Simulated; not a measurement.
Entries from a set of simulations; values are calculated unless marked as measured.

```xyz
8
Lattice="3.822 0.000 0.000 -1.911 3.310 0.000 0.000 0.000 31.000" Properties=species:S:1:pos:R:3 subject="Stack of Ga2Se2 under In2S2, shifted by a third of the diagonal in a perpendicular field" method="plane-wave DFT, PBE-D3(BJ), built-in PAW (and 1 further level or step)" program="unnamed code" settings_of_one_run="cutoff 420 eV, 12×12×1 k-mesh, smearing width 0.02585 eV, 2 layers, stack of Ga2Se2 under In2S2, shifted by a third of the diagonal, PAW set soft 2" cost="4 runs, 3.4 min in all on 4 threads of Intel Xeon Platinum 8252C at 3.80GHz (Skylake/Cascade Lake), shared host (the runs of this entry)" notes="The program’s warnings: xc potential rough in thin density. Semilocal functionals give gaps that are too small, and excitons are not included. Spin-orbit coupling is left out, which matters for the bands of elements this heavy." gap_without_field="1.23 eV" ionisation_energy_upper_face="5.69 eV" electron_affinity_upper_face="4.46 eV" step_between_the_vacuum_levels="0.0751 eV" equivalent_conductor_thickness_atoms_held="13.7 Å"
Se    0.000    2.207    9.000
Ga    0.000    0.000   10.157
Ga    0.000    0.000   12.604
Se    0.000    2.207   13.755
S     1.911    1.103   16.761
In    0.000    2.207   17.981
In    0.000    2.207   20.776
S     1.911    1.103   22.000
```

[Logs are printed without paths, hosts, clocks, repeated set-up lines and the standing remarks that a program may print on its own settings, such as how far it seeks lower states.]

[Hosts, paths, dates, database ids (printed as entryN), source tags and the programs' standing remarks are cut or masked in the printed files.]

[Maps of the electrostatic potential energy from the program leave out the sawtooth potential of an applied field or a dipole correction, so their vacuum need not be flat; planar profiles and work functions include it.]
